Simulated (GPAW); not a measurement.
# O K ELNES/XANES of K3ClO (Pm) from DFT, part 2 of 3

What does one-electron theory with a core hole give for the O K edge of K3ClO (Pm)?

GPAW 26.7.0; X-ray absorption from dipole matrix elements to empty bands, plane-wave PAW LDA.

So far. Step 2 (The field without a hole): The mesh shows a gap of 0.85 eV, so the hole is first treated in a charged cell, without the excited electron. Step 3 (Spectrum without a core hole, O atom 5): Main maxima below 24 eV (height): 3.5 eV (1.35), 5.8 eV (1.77), 8.5 eV (2.63), 12.9 eV (1.20), 16.7 eV (0.77) and 22.2 eV (1.12). A K edge sees empty p states on the absorber.

### Step 5. Spectrum with FCH, O atom 5

The holes are 7.2 Å apart. In GPAW the data set carries the hole's charge, so charge=0 means a charged cell and charge=-1 a neutral one. The excited electron is left out and a uniform background balances the charge. After the field has converged, empty bands are computed with the density fixed and the dipole matrix elements are summed.

xas.py reads:

```python
import numpy as np
from ase import Atoms
from ase.parallel import parprint, paropen
from gpaw import GPAW, PW, FermiDirac, Mixer, MixerDif, setup_paths
from gpaw.test import gen
setup_paths.insert(0, '.')
gen('O', name='fch1s', xcname='LDA', corehole=(1, 0, 1), write_xml=True)
from gpaw.mpi import world
world.barrier()

atoms = Atoms('K6Cl2O2',
    cell=[[5.10299038, 0, 5.14652504],
     [-5.14394718, 5.13676547, 0],
     [-5.14394718, -5.13676547, 0]],
    scaled_positions=[[0.02905632, 0.75652316, 0.75652316],
     [0.02905632, 0.25652316, 0.25652316],
     [0.96900341, 0.73301376, 0.23301376],
     [0.96900341, 0.23301376, 0.73301376],
     [0.50022143, 0.22965659, 0.22965659],
     [0.50022143, 0.7296566, 0.7296566],
     [0.5016102, 0.25161654, 0.75161654],
     [0.5016102, 0.75161654, 0.25161654],
     [0.00010864, 0.99303895, 0.99303895],
     [0.00010864, 0.49303895, 0.49303895]],
    pbc=True)
atoms.calc = calc = GPAW(legacy_gpaw=True, mode=PW(500, force_complex_dtype=True), xc='LDA', setups={8: 'fch1s'},
    kpts={'size': (3, 2, 2), 'gamma': True}, occupations=FermiDirac(0.02),
    charge=0, mixer=Mixer(0.1, 5, 50), maxiter=150,
    convergence={'density': 0.0001, 'eigenstates': 1e-6}, txt='scf.txt')
energy = atoms.get_potential_energy() + calc.get_reference_energy()
ef = calc.get_fermi_level()
out = dict(energy=energy, fermi=ef, forces=atoms.get_forces().tolist())
parprint(f'all-electron energy {energy:.4f} eV, Fermi level {ef:.4f} eV')
ev = np.array([[calc.get_eigenvalues(k, s) for k in range(len(calc.get_ibz_k_points()))] for s in range(calc.get_number_of_spins())])
out['homo'], out['lumo'], out['counts'] = ev[ev < ef].max(), ev[ev > ef].min(), sorted(set((ev < ef).sum((0, 2)).tolist()))
out['filled'] = (ev[:, 0] < ef).sum(1).tolist()

from ase.units import Ha
from gpaw.xas import dipole_matrix_elements
nb = int(calc.get_number_of_electrons() / 2) + 164
top, nb = nb, nb + 8 + nb // 12
nscf = calc.fixed_density(kpts={'size': (3, 3, 3), 'gamma': True}, nbands=nb,
    convergence={'bands': top, 'eigenstates': 5e-3}, maxiter=60, txt='nscf.txt')
cell = atoms.cell.array
ops = [cell.T @ U.T @ np.linalg.inv(cell.T) for U in nscf.wfs.kd.symmetry.op_scc]
filled = [40]  # bands filled in the ground state, by spin
E = np.arange(-6, 34, 0.1)
fwhm = np.interp(E, [4, 25], [0.9, 3.5])
Y, X, zero, highest = 0, 0, 1e9, 1e9
for spin in range(nscf.get_number_of_spins()):
    wfs = nscf.wfs
    mine = wfs.bd.get_slice()  # this rank's bands
    A = dipole_matrix_elements(wfs.setups[8])
    eps = np.zeros((wfs.kd.nibzkpts, nb))
    d = np.zeros((3, A.shape[1], wfs.kd.nibzkpts, nb), complex)
    for kpt in wfs.kpt_u:
        if kpt.s == spin and 8 in kpt.P_ani:
            eps[kpt.k, mine] = kpt.eps_n * Ha
            d[:, :, kpt.k, mine] = (kpt.weight * wfs.nspins / 2) ** 0.5 * np.inner(A, kpt.P_ani[8])
    world.sum(eps)
    world.sum(d)
    T = np.einsum('amkn,bmkn->abkn', d, d.conj()).real
    T = sum(np.einsum('ai,ijkn,bj->abkn', R, T, R) for R in ops) / len(ops)
    empty = np.ones_like(eps, bool) & (np.arange(nb) >= filled[spin])
    zero, highest = min(zero, eps[empty].min()), min(highest, eps[:, top - 1].min())
    lines = [(eps, T, empty)] if spin == 0 else lines + [(eps, T, empty)]
for eps, T, empty in lines:
    f = np.einsum('aakn->akn', T).reshape(3, -1)
    x = eps.ravel() - zero
    w = np.interp(x, E, fwhm) / 2.35482
    g = np.exp(-0.5 * ((E[:, None] - x) / w) ** 2) / (w * (2 * np.pi) ** 0.5)
    Y = Y + (f * empty.ravel()) @ g.T
    X = X + (f * ~empty.ravel()) @ g.T
out.update(E=E.round(2).tolist(), xas=Y.tolist(), xes=X.tolist(), zero=zero, valid=highest - zero, nk=len(eps), nb=nb)
for i in range(0, len(E), 10):
    parprint(f'{E[i]:7.2f}', *(f'{v:10.3e}' for v in Y[:, i]))
import json
with paropen('out.json', 'w') as f:
    json.dump(out, f)
```

Launch:

```bash
$ OMP_NUM_THREADS=1 mpirun -n 4 gpaw python xas.py
```

Numbers of over 12 decimals in the logs are rounded to 6 here.

The log of the run:

```text
Input parameters:
  convergence: {density: 0.0001,
                eigenstates: 1e-06}
  kpts: {gamma: True,
         size: (3, 2, 2)}
  maxiter: 150
  mixer: {backend: pulay,
          beta: 0.1,
          method: separate,
          nmaxold: 5,
          weight: 50}
  mode: {ecut: 500.0,
         force_complex_dtype: True,
         name: pw}
  occupations: {fixmagmom: False,
                name: fermi-dirac,
                width: 0.02}
  setups: {8: fch1s}

Initialize ...

[... PAW data sets ...]

Reference energy: -126587.428590  # eV

Spin-paired calculation

[... convergence settings ...]
Symmetries present (total): 2
  [... symmetry matrices ...]

12 k-points: 3 x 2 x 2 Monkhorst-Pack grid + [0.000000,1/4,1/4]
6 k-points in the irreducible part of the Brillouin zone
       k-points in crystal coordinates                weights
   0:     0.00000000    0.00000000    0.00000000          1/12
   1:     0.00000000    0.50000000    0.00000000          2/12
   2:     0.00000000    0.50000000    0.50000000          1/12
   3:     0.33333333    0.00000000    0.00000000          2/12
   4:     0.33333333    0.50000000    0.00000000          4/12
   5:     0.33333333    0.50000000    0.50000000          2/12

Wave functions: Plane wave expansion
  Cutoff energy: 500.000 eV
  Number of coefficients (min, max): 6867, 6925
  Pulay-stress correction: 0.000000 eV/Ang^3 (de/decut=0.000000)
  Using FFTW library
  Wavefunction extrapolation:
    Improved wavefunction reuse through dual PAW basis

Occupation numbers: Fermi-Dirac:
  width: 0.0200  # eV

Eigensolver
   Davidson(niter=2)

Densities:
  Coarse grid: 40*40*40 grid
  Fine grid: 80*80*80 grid
  Total Charge: 1.000000

Density mixing:
  Method: separate
  Backend: pulay
  Linear mixing parameter: 0.1
  old densities: 5
  Width of damping distribution: 1.1
  Damping of long wavelength oscillations: 50

[... Hamiltonian set-up ...]
Number of atoms: 10
Number of atomic orbitals: 46
Number of bands in calculation: 46
Number of valence electrons: 80
Bands to converge: occupied

... initialized

Initializing position-dependent things.

Density initialized from atomic densities
Creating initial wave functions:
  46 bands from LCAO basis set

                                   K

                             Cl K
                      K           K

                          Cl
               K            K
         O           O

Atomic positions and initial magnetic moments

Positions:
   0 K     -7.634756   -0.000000    0.149539    ( 0.0000,  0.0000,  0.0000)
   1 K     -2.490809   -0.000000    0.149539    ( 0.0000,  0.0000,  0.0000)
   2 K     -0.024379    2.568383    4.987000    ( 0.0000,  0.0000,  0.0000)
   3 K     -0.024379   -2.568383    4.987000    ( 0.0000,  0.0000,  0.0000)
   4 K      0.189942    0.000000    2.574402    ( 0.0000,  0.0000,  0.0000)
   5 K     -4.954005   -0.000000    2.574402    ( 0.0000,  0.0000,  0.0000)
   6 Cl    -2.600866   -2.568383    2.581549    ( 0.0000,  0.0000,  0.0000)
   7 Cl    -2.600866    2.568383    2.581549    ( 0.0000,  0.0000,  0.0000)
   8 O    -10.215725   -0.000000    0.000559    ( 0.0000,  0.0000,  0.0000)
   9 O     -5.071778    0.000000    0.000559    ( 0.0000,  0.0000,  0.0000)

Unit cell:
           periodic     x           y           z      points  spacing
  1. axis:    yes    5.102990    0.000000    5.146525    40     0.1287
  2. axis:    yes   -5.143947    5.136765    0.000000    40     0.1488
  3. axis:    yes   -5.143947   -5.136765    0.000000    40     0.1488

  Lengths:   7.247567   7.269563   7.269563
  Angles:   89.919951 119.882269 119.882269

Effective grid spacing dv^(1/3) = 0.1620

iter:   1   -80.175463
iter:   2   -72.612260   -1.09  -1.09
iter:   3   -62.553253   -0.50  -1.16
iter:   4   -62.579524   -1.35  -1.34
iter:   5   -61.057702   -1.25  -1.42
iter:   6   -61.192658   -1.44  -1.61
iter:   7   -60.800846   -2.18  -1.66
iter:   8   -60.773869   -2.01  -2.16
iter:   9   -60.768381c  -2.53  -2.29
iter:  10   -60.756014c  -3.22  -2.58
iter:  11   -60.755005c  -3.68  -2.95
iter:  12   -60.755634c  -4.19  -3.03
iter:  13   -60.754841c  -4.29  -3.17
iter:  14   -60.755055c  -4.40  -3.51
iter:  15   -60.754940c  -5.70  -3.44
iter:  16   -60.754840c  -5.60  -3.51
iter:  17   -60.754824c  -5.87  -3.52
iter:  18   -60.754840c  -6.54c -3.53
iter:  19   -60.754842c  -5.42  -3.49
iter:  20   -60.754855c  -5.21  -3.71
iter:  21   -60.754853c  -6.28c -3.89
iter:  22   -60.754827c  -6.05c -3.87
iter:  23   -60.754822c  -6.23c -4.03c

Converged after 23 iterations.

Dipole moment: (-2.869495, -0.000000, 0.419900) |e|*Ang

Energy contributions relative to reference atoms: (reference = -126587.428590)

Kinetic:         -6.003529
Potential:       -4.497492
External:        +0.000000
XC:             -46.384855
Entropy (-ST):   -0.000000
Local:           -3.868946
SIC:             +0.000000
--------------------------
Free energy:    -60.754822
Extrapolated:   -60.754822

Showing only first 2 kpts
 Kpt  Band  Eigenvalues  Occupancy
  0    38      2.32455    2.00000
  0    39      2.32544    2.00000
  0    40      3.65991    0.00000
  0    41      5.77388    0.00000

  1    38      2.33228    2.00000
  1    39      2.33549    2.00000
  1    40      5.25091    0.00000
[...]
Fermi level: 3.08145

Gap: 1.302 eV
Transition (v -> c):
  (s=0, k=2, n=39, [0.00, 0.50, 0.50]) -> (s=0, k=0, n=40, [0.00, 0.00, 0.00])
Direct/indirect transitions are different
Direct gap: 1.334 eV
Transition at: (s=0, k=0, n=39, [0.00, 0.00, 0.00])

Forces in eV/Ang:
  0 K     0.43630    0.00000   -0.02585
  1 K    -0.43762    0.00000   -0.02110
  2 K     0.02181   -0.43706    0.02395
  3 K     0.02181    0.43706    0.02395
  4 K    -0.00938    0.00000    0.43090
  5 K    -0.00131    0.00000   -0.44125
  6 Cl   -0.02967   -0.00459    0.00561
  7 Cl   -0.02967    0.00459    0.00561
  8 O     0.00653    0.00000    0.00008
  9 O     0.02231    0.00000   -0.00183
Scalar-relativistic atomic LDA calculation for O (Oxygen, Z=8)
Core hole in 1s state (1s occupation: 1.0)
300 radial gridpoints.
|------------------------------------------------|
|------------------------------------------------|
[... the atom generator's iteration count ...]

Energy contributions:
-------------------------
Kinetic:      +54.046737
XC:            -5.876031
Potential:   -102.458324
-------------------------
Total:        -54.287618

state      eigenvalue         ekin         rmax
-----------------------------------------------
1s^1.0 :   -21.731873    30.611423        0.127
2s^2.0 :    -1.594915     4.066245        0.801
2p^4.0 :    -1.067100     3.825706        0.682
-----------------------------------------------
(units: Bohr and Hartree)

Generating PAW setup
Kinetic energy of the core from tauc = 30.636371
Cutoffs:
rc(s)=1.300
rc(p)=1.130
rc(d)=1.170
rc(vbar)=1.300
rc(comp)=1.260
rc(nct)=1.300

Kinetic energy of the core states: 30.611423
Charge: 1.0
Core electrons: 1.0
Valence electrons: 6.0
Pseudo-core charge: 0.000198
Shape function alpha=6.299
Pseudo-electron charge 5.280306
state    eigenvalue         norm
--------------------------------
2s(2) :    -1.594915     1.065643
*s    :    -0.594915
2p(4) :    -1.067100     0.787205
*p    :    -0.067100
*d    :     0.000000
--------------------------------

Diagonalizing with gridspacing h=0.050

state   all-electron     PAW
-------------------------------
2s:      -1.594915    -1.596334
2p:      -1.067100    -1.073375
*d:                   -0.060686
*f:                   -0.013559
-------------------------------
all-electron energy -126648.1834 eV, Fermi level 3.0814 eV
[...]
31.00  5.573e-05  5.580e-05  5.534e-05
  32.00  5.452e-05  5.436e-05  5.395e-05
  33.00  5.201e-05  5.170e-05  5.150e-05
```

Run time: 78 s. Hardware: 4 MPI ranks of Intel Xeon Platinum 8375C at 2.90GHz (Ice Lake), shared host; peak memory 0.39 GiB.

The O K spectrum, O atom 5, full core hole (charged cell) (energy from the lowest empty level; intensity scaled to a mean of 1 over the first 20 eV):

```
E (eV)  intensity
  -2.0       0.00
  -1.5       0.00
  -1.0       0.00
  -0.5       0.00
   0.0       0.01
   0.5       0.05
   1.0       0.11
   1.5       0.17
   2.0       0.39
   2.5       0.65
   3.0       1.20
   3.5       1.25
   4.0       1.29
   4.5       1.24
   5.0       1.27
   5.5       1.71
   6.0       1.38
   6.5       1.04
   7.0       1.55
   7.5       2.36
   8.0       2.44
   8.5       1.75
   9.0       1.15
   9.5       1.00
  10.0       1.00
  10.5       0.92
  11.0       0.84
  11.5       0.89
  12.0       1.02
  12.5       1.09
  13.0       1.07
  13.5       1.00
  14.0       0.91
  14.5       0.80
  15.0       0.70
  15.5       0.66
  16.0       0.68
  16.5       0.73
  17.0       0.78
  17.5       0.81
  18.0       0.83
  18.5       0.84
  19.0       0.87
  19.5       0.93
  20.0       1.03
  20.5       1.16
  21.0       1.28
  21.5       1.36
  22.0       1.37
  22.5       1.32
  23.0       1.22
  23.5       1.11
  24.0       1.01
  24.5       0.94
  25.0       0.90
  25.5       0.90
  26.0       0.91
  26.5       0.93
  27.0       0.95
  27.5       0.96
  28.0       0.98
  28.5       0.99
  29.0       1.00
  29.5       1.01
  30.0       1.01
  30.5       1.01
```

Main maxima below 24 eV (height): 3.3 eV (1.33), 4.2 eV (1.35), 5.6 eV (1.71), 7.8 eV (2.53), 12.6 eV (1.09) and 21.9 eV (1.38). 

The hole costs E(hole) − E(ground) = 527.94 eV, and the lowest empty level of the hole cell on the spectrum's mesh lies at 3.66 eV, which puts the zero at 531.60 eV. One term is added: -8.83 eV, since the hole is spin-paired here and a spin-polarised one costs that much less in the free atom (computed apart). The photon energy is then 522.77 eV. The functional and the charged cell's background leave an error in such absolute values: in the free atom LDA prices this hole 4.1 eV below PBE (computed apart), and PBE is itself good to a few eV.

### Step 6. Spectrum with HCH, O atom 5

The holes are 7.2 Å apart. The data set carries half a charge, which charge=0 leaves uncompensated but for the background. Half a hole is Slater's transition state, a compromise that weakens the attraction. After the field has converged, empty bands are computed with the density fixed and the dipole matrix elements are summed.

Changed against the first core-hole run: core hole from full to half.

Changes to xas.py since step 5:

```diff
@@ -6,3 +6,3 @@
 setup_paths.insert(0, '.')
-gen('O', name='fch1s', xcname='LDA', corehole=(1, 0, 1), write_xml=True)
+gen('O', name='hch1s', xcname='LDA', corehole=(1, 0, 0.5), write_xml=True)
 from gpaw.mpi import world
@@ -25,3 +25,3 @@
     pbc=True)
-atoms.calc = calc = GPAW(legacy_gpaw=True, mode=PW(500, force_complex_dtype=True), xc='LDA', setups={8: 'fch1s'},
+atoms.calc = calc = GPAW(legacy_gpaw=True, mode=PW(500, force_complex_dtype=True), xc='LDA', setups={8: 'hch1s'},
     kpts={'size': (3, 2, 2), 'gamma': True}, occupations=FermiDirac(0.02),
```

The log of the run:

```text
Input parameters:
  convergence: {density: 0.0001,
                eigenstates: 1e-06}
  kpts: {gamma: True,
         size: (3, 2, 2)}
  maxiter: 150
  mixer: {backend: pulay,
          beta: 0.1,
          method: separate,
          nmaxold: 5,
          weight: 50}
  mode: {ecut: 500.0,
         force_complex_dtype: True,
         name: pw}
  occupations: {fixmagmom: False,
                name: fermi-dirac,
[...]
*p    :     0.332066
*d    :     0.000000
--------------------------------

Diagonalizing with gridspacing h=0.050

state   all-electron     PAW
-------------------------------
2s:      -1.207218    -1.208471
2p:      -0.667934    -0.672941
*d:                    0.000894
*f:                    0.033554
-------------------------------
all-electron energy -126919.9808 eV, Fermi level 3.1546 eV
[...]
32.00  6.344e-05  6.340e-05  6.284e-05
  33.00  6.196e-05  6.173e-05  6.117e-05
[key lines of the parts left out:]
Converged after 20 iterations.
Dipole moment: (-2.739103, -0.000000, 0.420701) |e|*Ang
Free energy:    -47.136635
Fermi level: 3.15459
```

Elapsed: 76 s, on 4 MPI ranks; peak memory 0.39 GiB; 5.1 min of CPU time.

```
E (eV)  first run  this run
  -2.0       0.00      0.00
  -1.0       0.00      0.00
   0.0       0.01      0.01
   1.0       0.11      0.16
   2.0       0.39      0.41
   3.0       1.20      1.00
   4.0       1.29      1.15
   5.0       1.27      1.13
   6.0       1.38      1.59
   7.0       1.55      1.07
   8.0       2.44      2.56
   9.0       1.15      1.59
  10.0       1.00      1.18
  11.0       0.84      0.97
  12.0       1.02      1.01
  13.0       1.07      1.10
  14.0       0.91      0.97
  15.0       0.70      0.73
  16.0       0.68      0.65
  17.0       0.78      0.72
  18.0       0.83      0.76
  19.0       0.87      0.76
  20.0       1.03      0.86
  21.0       1.28      1.08
  22.0       1.37      1.24
  23.0       1.22      1.19
  24.0       1.01      1.00
  25.0       0.90      0.87
  26.0       0.91      0.85
  27.0       0.95      0.88
  28.0       0.98      0.91
  29.0       1.00      0.93
  30.0       1.01      0.93
```

The scaled spectrum changes by 16 % r.m.s. A shift of +0.2 eV leaves 9 %. The highest intensity below 16 eV goes from 7.8 eV (2.53) to 8.1 eV (2.58).

(Continued in part 3 of 3.)

[Banner, clock and machine lines of the logs are left out without a mark of their own.]

[Logs are printed without paths, hosts, clocks, repeated set-up lines and the standing remarks that a program may print on its own settings, such as how far it seeks lower states.]

[Hosts, paths, dates, database ids (printed as entryN), source tags and the programs' standing remarks are cut or masked in the printed files.]

[Lists of maxima count a maximum above −3 eV only where it reaches 4 % of the highest in the window and stands out from its surroundings by 2 % of it (1.5 % where it reaches 55 %); shoulders and weaker maxima are passed over, and of the rest the first, up to two pre-edge ones and the few strongest are named.]
